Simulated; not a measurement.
# Simulated STM of Pd(100)-(2x1)-Na surface alloy

Wanted: filled- and empty-state images of Pd(100)-(2x1)-Na surface alloy.

Calculated with an electronic-structure code; plane-wave DFT, r2SCAN, built-in PAW, in the first sound run; inputs show where later runs differ.

This is a report of a sequence of runs, with most program output left out.

## Step 1: Starting point

The cell holds 8 atoms: 7 Pd and 1 Na. Its edges and angles: a = 5.501 Å, b = 2.751 Å, c = 23.567 Å, α = 90.0°, β = 90.0°, γ = 90.0°. Vacuum lies along c.

## Step 2: Relaxing the slab

The structure is relaxed first, because levels and dipoles at a surface follow the positions of the outer atoms.

input.yaml

```yaml
crystal:
  lattice:
    - [5.5012907576, 0.0, 0.0]
    - [0.0, 2.7506453788, 0.0]
    - [0.0, 0.0, 23.567]
  atoms:
    - { symbol: Pd, position: [0.25, 0.5, 0.3606738236] }
    - { symbol: Pd, position: [0.75, 0.5, 0.3606738236] }
    - { symbol: Pd, position: [0.0, 0.0, 0.4432044808] }
    - { symbol: Pd, position: [0.5, 0.0, 0.4432044808] }
    - { symbol: Pd, position: [0.25, 0.5, 0.5257351381] }
    - { symbol: Pd, position: [0.75, 0.5, 0.5257351381] }
    - { symbol: Pd, position: [0.0, 0.0, 0.6082657954] }
    - { symbol: Na, position: [0.5, 0.0, 0.6393261764] }
kpoints:
  mp_grid: { grid: [5, 10, 1] }
hamiltonian:
  xc: r2scan
scf:
  occupations: { method: fermi_dirac, width: 0.1 }
  convergence: { dr2_threshold: 1.0e-08 }
efield:
  axis: 3
  dipole_correction: true
  ramp_position: 0.97
  ramp_width: 0.06
relax:
  f_tol: 0.015
  max_steps: 90
  constraints: [{ sites: [0, 1, 2, 3] }]
output:
  write_potential: true
  write_density: true
  volumetric_format: npy
```

Command:

```bash
$ dft run input.yaml --threads 4 --pin off --max-ram 6144MiB --backend cpu --events-out ev --progress --plain --runs-dir out
```

The job ended after 3.3 min (4 threads of Arm Neoverse V1, shared host; peak memory 2 GiB).

Relaxation path:

```csv
step,energy less that of the first step (eV),largest force component (eV/Å)
1,0.0000,0.4464
2,-0.0936,0.1648
3,-0.1036,0.0520
4,-0.1046,0.0084
```

Forces are held to the 4 operations that the run works with; a distortion that breaks them can't arise in this run.

The atoms that moved most (Å):

```csv
atom,dx,dy,dz,length
Na8,0.000,0.000,-0.319,0.319
Pd5,0.028,0.000,0.029,0.040
Pd6,-0.028,0.000,0.029,0.040
Pd7,0.000,0.000,-0.033,0.033
```

This step gave:

| Quantity | Value |
| --- | --- |
| energy at zero smearing | -50386.5888 eV |
| work function, upper face | 3.415 eV |
| work function, lower face | 5.080 eV |
| dipole along the normal | 0.1392 e·Å |
| step between the vacuum levels | -1.665 eV |

The relaxation took 4 steps and lowered the energy by 0.10 eV; the largest force on the free atoms ends at 0.0084 eV/Å.

The work function of the upper face is 3.41 eV.

## Step 3: Band densities for the images

This step: plane-wave DFT, r2SCAN, built-in PAW; Tersoff-Hamann images.

In the Tersoff-Hamann model the current follows the density of the states between the Fermi level and the bias, at the tip's place. That density is a faint tail, so the mesh is dense, empty bands are added and converged tightly, and narrow windows give the spectrum.

input.yaml

```yaml
crystal:
  lattice:
    - [5.5012907576, 0.0, 0.0]
    - [0.0, 2.7506453788, 0.0]
    - [0.0, 0.0, 23.567]
  atoms:
    - { symbol: Pd, position: [0.25, 0.5, 0.3606738236] }
    - { symbol: Pd, position: [0.75, 0.5, 0.3606738236] }
    - { symbol: Pd, position: [0.0, 0.0, 0.4432044808] }
    - { symbol: Pd, position: [0.5, 0.0, 0.4432044808] }
    - { symbol: Pd, position: [0.2550349973, 0.5, 0.5269510457] }
    - { symbol: Pd, position: [0.7449650027, 0.5, 0.5269510457] }
    - { symbol: Pd, position: [0.0, 0.0, 0.6068858546] }
    - { symbol: Na, position: [0.5, 0.0, 0.6257983104] }
kpoints:
  mp_grid: { grid: [12, 22, 1] }
hamiltonian:
  xc: r2scan
scf:
  occupations: { method: fermi_dirac, width: 0.05 }
  convergence: { dr2_threshold: 1.0e-09 }
  n_extra_bands: 18
efield:
  axis: 3
  dipole_correction: true
  ramp_position: 0.97
  ramp_width: 0.06
output:
  band_densities:
    - { e_range: [-0.2, 0] }
    - { e_range: [-0.7, 0] }
    - { e_range: [-1.5, 0] }
    - { e_range: [0, 0.2] }
    - { e_range: [0, 0.7] }
    - { e_range: [0, 1.5] }
    - { e_range: [-2.0, -1.8] }
    - { e_range: [-1.8, -1.6] }
    - { e_range: [-1.6, -1.4] }
    - { e_range: [-1.4, -1.2] }
    - { e_range: [-1.2, -1.0] }
    - { e_range: [-1.0, -0.8] }
    - { e_range: [-0.8, -0.6] }
    - { e_range: [-0.6, -0.4] }
    - { e_range: [-0.4, -0.2] }
    - { e_range: [0.2, 0.4] }
    - { e_range: [0.4, 0.6] }
    - { e_range: [0.6, 0.8] }
    - { e_range: [0.8, 1.0] }
    - { e_range: [1.0, 1.2] }
    - { e_range: [1.2, 1.4] }
    - { e_range: [1.4, 1.6] }
    - { e_range: [1.6, 1.8] }
    - { e_range: [1.8, 2.0] }
  band_residual_tolerance: 0.0001
  dos: { projected: true, e_range: [-5, 4] }
  write_potential: true
  write_density: true
  volumetric_format: npy
```

Elapsed: 5.7 min, on 4 threads; peak memory 3.9 GiB.

This step gave:

* energy at zero smearing: -50386.5357 eV
* work function, upper face: 3.434 eV
* work function, lower face: 5.107 eV
* dipole along the normal: 0.1400 e·Å
* decay constant at -0.2 V: 0.9769 Å⁻¹
* decay constant at -0.7 V: 1.034 Å⁻¹
* decay constant at -1.5 V: 1.057 Å⁻¹
* decay constant at +0.2 V: 0.9487 Å⁻¹
* decay constant at +0.7 V: 0.9364 Å⁻¹
* decay constant at +1.5 V: 0.8092 Å⁻¹
* step between the vacuum levels: -1.674 eV

Tip height over the top atom over a1 and a2. Constant current at the density 3.908e-05 e/Å^3, sample bias +0.2 V.

Ten even steps from '_' (3.489 Å) to '@' (3.507 Å):
```
------++**##%%%%@@@@@@@@@@@@@@%%%%##**++==----
::----++**####%%@@@@@@@@@@@@@@%%%%##**++==--::
::::--==++**##%%%%@@@@@@@@@@@@%%%%##**++----::
::::--==++**##%%%%@@@@@@@@@@@@%%####**++--::::
..::::--++**##%%%%@@@@@@@@@@%%%%##**++==--::::
....::--++**####%%%%@@@@@@@@%%%%##**++--::::..
....::--==++**##%%%%@@@@@@@@%%%%##**++--::....
__....::--++**##%%%%@@@@@@%%%%####**==--::..__
____..::--++**##%%%%@@@@@@%%%%####++==--....__
____..::--++**##%%%%%%@@@@%%%%##**++==::..____
____..::--++**##%%%%%%@@@@%%%%##**++--::..____
______::--++**##%%%%%%@@@@%%%%##**++--::..____
____..::--++**##%%%%%%@@@@%%%%##**++--::..____
____..::--++**##%%%%%%@@@@%%%%##**++==::..____
____..::--++**##%%%%@@@@@@%%%%####++==--....__
__....::--++**##%%%%@@@@@@%%%%####**==--::..__
....::--==++**##%%%%@@@@@@@@%%%%##**++--::....
....::--++**####%%%%@@@@@@@@%%%%##**++--::::..
..::::--++**##%%%%@@@@@@@@@@%%%%##**++==--::::
::::--==++**##%%%%@@@@@@@@@@@@%%####**++--::::
::::--==++**##%%%%@@@@@@@@@@@@%%%%##**++----::
::----++**####%%@@@@@@@@@@@@@@%%%%##**++==--::
------++**##%%%%@@@@@@@@@@@@@@%%%%##**++==----
------++**##%%%%@@@@@@@@@@@@@@%%%%##**++==----
```
Columns: a1 from 0 to 0.978; rows upwards: a2 from 0 to 0.958.

Tip height over the top atom over a1 and a2. Constant current at the density 6.187e-04 e/Å^3, sample bias +1.5 V.

Values in Å, 12 rows by 16 columns, each cell a mean:
```
3.44 3.44 3.46 3.48 3.51 3.53 3.55 3.56 3.56 3.55 3.54 3.51 3.49 3.47 3.45 3.44
3.44 3.44 3.46 3.48 3.51 3.53 3.55 3.56 3.56 3.55 3.54 3.51 3.49 3.47 3.45 3.44
3.43 3.44 3.46 3.48 3.50 3.53 3.55 3.56 3.56 3.55 3.54 3.51 3.49 3.46 3.44 3.44
3.43 3.44 3.46 3.48 3.50 3.53 3.55 3.56 3.56 3.55 3.54 3.51 3.49 3.46 3.44 3.43
3.43 3.44 3.45 3.48 3.50 3.53 3.55 3.56 3.56 3.55 3.54 3.51 3.49 3.46 3.44 3.43
3.43 3.44 3.45 3.48 3.50 3.53 3.55 3.56 3.56 3.55 3.54 3.51 3.49 3.46 3.44 3.43
3.43 3.44 3.45 3.48 3.50 3.53 3.55 3.56 3.56 3.55 3.54 3.51 3.49 3.46 3.44 3.43
3.43 3.44 3.46 3.48 3.50 3.53 3.55 3.56 3.56 3.55 3.54 3.51 3.49 3.46 3.44 3.43
3.43 3.44 3.46 3.48 3.50 3.53 3.55 3.56 3.56 3.55 3.54 3.51 3.49 3.46 3.44 3.44
3.44 3.44 3.46 3.48 3.50 3.53 3.55 3.56 3.56 3.55 3.54 3.51 3.49 3.47 3.45 3.44
3.44 3.44 3.46 3.48 3.51 3.53 3.55 3.56 3.56 3.55 3.54 3.51 3.49 3.47 3.45 3.44
3.44 3.44 3.46 3.48 3.51 3.53 3.55 3.56 3.56 3.55 3.54 3.51 3.49 3.47 3.45 3.44
```
Columns: a1 from 0 to 0.978; rows upwards: a2 from 0 to 0.958.

Tip height over the top atom over a1 and a2. Constant current at the density 3.899e-05 e/Å^3, sample bias -0.2 V.

Values in Å, 12 rows by 16 columns, each cell a mean:
```
3.56 3.56 3.55 3.53 3.51 3.48 3.46 3.44 3.44 3.45 3.47 3.50 3.52 3.54 3.56 3.56
3.56 3.56 3.54 3.53 3.50 3.48 3.46 3.44 3.44 3.45 3.47 3.49 3.52 3.54 3.55 3.56
3.55 3.55 3.54 3.52 3.50 3.47 3.45 3.44 3.43 3.45 3.46 3.49 3.51 3.53 3.55 3.55
3.55 3.54 3.53 3.51 3.49 3.47 3.45 3.43 3.43 3.44 3.46 3.49 3.51 3.53 3.54 3.54
3.54 3.54 3.52 3.51 3.49 3.47 3.45 3.43 3.43 3.44 3.46 3.48 3.50 3.52 3.53 3.54
3.54 3.53 3.52 3.51 3.49 3.46 3.44 3.43 3.43 3.44 3.46 3.48 3.50 3.52 3.53 3.54
3.54 3.53 3.52 3.51 3.49 3.46 3.44 3.43 3.43 3.44 3.46 3.48 3.50 3.52 3.53 3.54
3.54 3.54 3.53 3.51 3.49 3.47 3.45 3.43 3.43 3.44 3.46 3.48 3.50 3.52 3.54 3.54
3.55 3.55 3.53 3.52 3.50 3.47 3.45 3.43 3.43 3.44 3.46 3.49 3.51 3.53 3.54 3.55
3.56 3.55 3.54 3.52 3.50 3.48 3.45 3.44 3.43 3.45 3.47 3.49 3.52 3.54 3.55 3.56
3.56 3.56 3.55 3.53 3.51 3.48 3.46 3.44 3.44 3.45 3.47 3.50 3.52 3.54 3.56 3.56
3.57 3.56 3.55 3.53 3.51 3.48 3.46 3.44 3.44 3.45 3.47 3.50 3.52 3.54 3.56 3.56
```
Columns: a1 from 0 to 0.978; rows upwards: a2 from 0 to 0.958.

Tip height over the top atom over a1 and a2. Constant current at the density 1.091e-04 e/Å^3, sample bias -0.7 V.

Ten even steps from '0' (3.43 Å) to '9' (3.56 Å):
```
99987654210001234678999
99987654210001234678999
99987654210001234678999
99987654210001234678899
99987653210001234678899
99887653210001134567899
99887653210000134567889
98877643210000134567889
88877643210000124567888
88876643210000124567888
88876543210000124567888
88876543210000124567888
88876543210000124567888
88876643210000124567888
88877643210000124567888
98877643210000134567889
99887653210000134567889
99887653210001134567899
99987653210001234678899
99987654210001234678899
99987654210001234678999
99987654210001234678999
99987654210001234678999
99987654210001235678999
```
Columns: a1 from 0 to 0.978; rows upwards: a2 from 0 to 0.958.

Density over a1 and a2. Constant height 3.5 Å over the top atom, sample bias -1.5 V.

Ten even steps from '_' (1.52 × 1e-4 e/Å³) to '@' (1.93 × 1e-4 e/Å³):
```
@@@@@@%%##**++--::..________..--==++##%%@@@@@@
@@@@@@%%##**++--::..________..--==++**%%%%@@@@
@@@@@@%%##**==--::..________..::==++**%%%%@@@@
@@@@@@%%##**==--::..________..::==++**##%%@@@@
@@@@%%%%##**==--::..________..::==++**##%%@@@@
@@@@%%%%##++==--::..________..::==++**##%%@@@@
@@@@%%####++==--::..________..::--++**##%%%%@@
@@%%%%##**++==--::..________..::--++**##%%%%%%
%%%%%%##**++==--::..________..::--++**##%%%%%%
%%%%%%##**++==--::..________..::--++**####%%%%
%%%%%%##**++==--..__________..::--==**####%%%%
%%%%%%##**++==--..__________..::--==**####%%%%
%%%%%%##**++==--..__________..::--==**####%%%%
%%%%%%##**++==--::..________..::--++**####%%%%
%%%%%%##**++==--::..________..::--++**##%%%%%%
@@%%%%##**++==--::..________..::--++**##%%%%%%
@@@@%%####++==--::..________..::--++**##%%%%@@
@@@@%%%%##++==--::..________..::==++**##%%@@@@
@@@@%%%%##**==--::..________..::==++**##%%@@@@
@@@@@@%%##**==--::..________..::==++**##%%@@@@
@@@@@@%%##**==--::..________..::==++**%%%%@@@@
@@@@@@%%##**++--::..________..--==++**%%%%@@@@
@@@@@@%%##**++--::..________..--==++##%%@@@@@@
@@@@@@%%##**++--::..________..--==++##%%@@@@@@
```
Columns: a1 from 0 to 0.978; rows upwards: a2 from 0 to 0.958.

Local density of states 4 A over the top atom against energy, zero at the Fermi level; values in e/(Å³ eV):

```csv
energy (eV),mean over the cell,over Na (atom 8),over Pd (atom 7)
-1.90,4.7e-6,4.2e-6,4.7e-6
-1.70,5.4e-6,4.8e-6,5.8e-6
-1.50,7.4e-6,8.1e-6,6.8e-6
-1.30,1.1e-5,1.2e-5,1.0e-5
-1.10,2.8e-5,2.9e-5,2.7e-5
-0.90,4.7e-5,4.5e-5,4.9e-5
-0.70,5.4e-5,4.2e-5,6.6e-5
-0.50,5.0e-5,4.7e-5,5.3e-5
-0.30,3.4e-5,3.0e-5,3.8e-5
-0.10,7.4e-5,6.7e-5,8.2e-5
0.10,7.6e-5,7.8e-5,7.5e-5
0.30,9.7e-5,9.8e-5,9.5e-5
0.50,8.7e-5,8.1e-5,9.4e-5
0.70,6.8e-5,7.2e-5,6.4e-5
0.90,2.1e-4,2.2e-4,2.0e-4
1.10,2.6e-4,3.0e-4,2.2e-4
1.30,3.7e-4,4.3e-4,3.2e-4
1.50,5.4e-4,5.7e-4,5.0e-4
1.70,3.9e-4,4.4e-4,3.4e-4
1.90,5.2e-4,6.1e-4,4.4e-4
```

States from -0.7 to 0 eV. Table of planar mean of the window's density by height over the top atom:

```csv
height over the top atom (Å),planar mean of the window's density (e/Å³)
1.50,0.00487
1.75,0.00316
2.00,0.00202
2.25,0.00127
2.50,7.9e-4
2.75,4.9e-4
3.00,3.0e-4
3.25,1.8e-4
3.50,1.1e-4
3.75,6.5e-5
4.00,3.9e-5
4.25,2.3e-5
4.50,1.4e-5
4.75,8.1e-6
5.00,4.8e-6
5.25,2.8e-6
5.50,1.7e-6
5.75,9.9e-7
6.00,5.8e-7
6.25,3.5e-7
6.50,2.0e-7
6.75,1.2e-7
7.00,7.2e-8
```

Projected DOS per atom over height of the atomic layer and energy from the Fermi level. Layers: Pd2 Pd2 Pd2 NaPd from below.

Values in states/eV, 22 rows by 4 columns, each cell a mean:
```
0.01 0.02 0.01 0.06
0.01 0.02 0.02 0.07
0.02 0.02 0.03 0.09
0.02 0.03 0.04 0.11
0.03 0.03 0.04 0.12
0.03 0.04 0.05 0.13
0.04 0.05 0.06 0.14
0.05 0.07 0.07 0.14
0.29 0.17 0.18 0.15
1.47 1.62 1.39 0.58
2.08 2.21 1.72 1.04
2.80 2.16 2.04 1.51
2.53 1.36 1.99 1.31
2.54 1.50 1.68 1.80
2.48 1.41 1.60 1.54
2.36 2.46 2.31 1.34
1.65 1.37 2.15 0.82
1.72 1.61 2.17 1.34
1.59 1.60 1.97 0.81
1.27 2.11 1.58 0.43
1.05 3.05 2.11 0.33
0.38 1.47 1.20 0.22
```
Columns: height of the atomic layer (Å) from 8.5 to 14.5; rows upwards: energy from the Fermi level (eV) from -4.97 to 3.92.

Band density in the ca plane at fractional y = 0.000, with atoms of Pd and Na within 0.2 Å of it.

Ten steps, logarithmic in the rise over the least value, from '0' (0.00 Å⁻³) to '9' (0.40 Å⁻³), each cell a mean:
```
00000000369996200014787753210000000000000000
00000000268775200002555643100000000000000000
00011110134343100000223332100000000000000000
00011011001111001000011221100000000000000000
00011010123332000000000111000000000000000000
00011000257775200000000000000000000000000000
00000001369996200000000100000000000000000000
00000001369986200000000100000000000000000000
00000000368886200000000000000000000000000000
00011000145554100000000000000000000000000000
00011011012121011000001111000000000000000000
00011111012221000000112322100000000000000000
00000000146564100001344542100000000000000000
00000000369896200013676753110000000000000000
00000000259985200014788753210000000000000000
```
Columns run along c (16.0 Å, from fractional 0.28 to 0.96 of the cell), rows up along a (5.5 Å). Atoms in or near the plane, at fractional coordinates: Pd at (0.44, 0.00), Pd at (0.44, 0.50), Pd at (0.61, 0.00), Na at (0.63, 0.50).

Band density in the ca plane at fractional y = 0.000, with atoms of Pd and Na within 0.2 Å of it.

Ten steps, logarithmic in the rise over the least value, from '0' (0.0 Å⁻³) to '9' (1.2 Å⁻³), each cell a mean:
```
00000001479996310014788863210000000000000000
00011100257775200003566653210000000000000000
00111110124432101101233432100000000000000000
00111111011110011110012221100000000000000000
00111111123432111111001111000000000000000000
00111111257764100110000000000000000000000000
00011101368986300000000100000000000000000000
00011001478986300000001100000000000000000000
00011111368875200000000000000000000000000000
00111111135553101110000000000000000000000000
00112111012221011110001111100000000000000000
00111111012221001110112322100000000000000000
00111110145653101101445542110000000000000000
00001101368986300014777753210000000000000000
00000001479997410025899863210000000000000000
```
Columns run along c (16.0 Å, from fractional 0.28 to 0.96 of the cell), rows up along a (5.5 Å). Atoms in or near the plane, at fractional coordinates: Pd at (0.44, 0.00), Pd at (0.44, 0.50), Pd at (0.61, 0.00), Na at (0.63, 0.50).

Band density in the ca plane at fractional y = 0.000, with atoms of Pd and Na within 0.2 Å of it.

Ten steps, logarithmic in the rise over the least value, from '0' (0.0 Å⁻³) to '9' (2.3 Å⁻³), each cell a mean:
```
00011111478986310025899864210000000000000000
00111211246764211113577643110000000000000000
00122221123432111111345432100000000000000000
00122221112221111211122221100000000000000000
00112221123432111211011111000000000000000000
00111111246764211111000000000000000000000000
00011111378986310000000100000000000000000000
00011111479997410000001100000000000000000000
00011111357875311110000000000000000000000000
00112211135653111111000000000000000000000000
00122221112321112211112211100000000000000000
00122221112321111111233322100000000000000000
00112211135653111112466542100000000000000000
00011111368875310014788753210000000000000000
00011101479997410026999964210000000000000000
```
Columns run along c (16.0 Å, from fractional 0.28 to 0.96 of the cell), rows up along a (5.5 Å). Atoms in or near the plane, at fractional coordinates: Pd at (0.44, 0.00), Pd at (0.44, 0.50), Pd at (0.61, 0.00), Na at (0.63, 0.50).

By hand: a state at energy E under a flat barrier decays with κ = 0.512 √(barrier in eV) Å⁻¹. For the window at +0.2 V the mean barrier is 3.43 − (+0.10) = 3.33 eV, so κ = 0.94 Å⁻¹ for states at the zone centre; the fit gives 0.95 Å⁻¹. The two agree.

Over the biases and setpoints the corrugation runs from 0.0085 to 0.14 Å.

(Part 1 of 2 ends here.)

[Logs are printed without paths, hosts, clocks, repeated set-up lines and the standing remarks that a program may print on its own settings, such as how far it seeks lower states.]

[Hosts, paths, dates, database ids (printed as entryN), source tags and the programs' standing remarks are cut or masked in the printed files.]
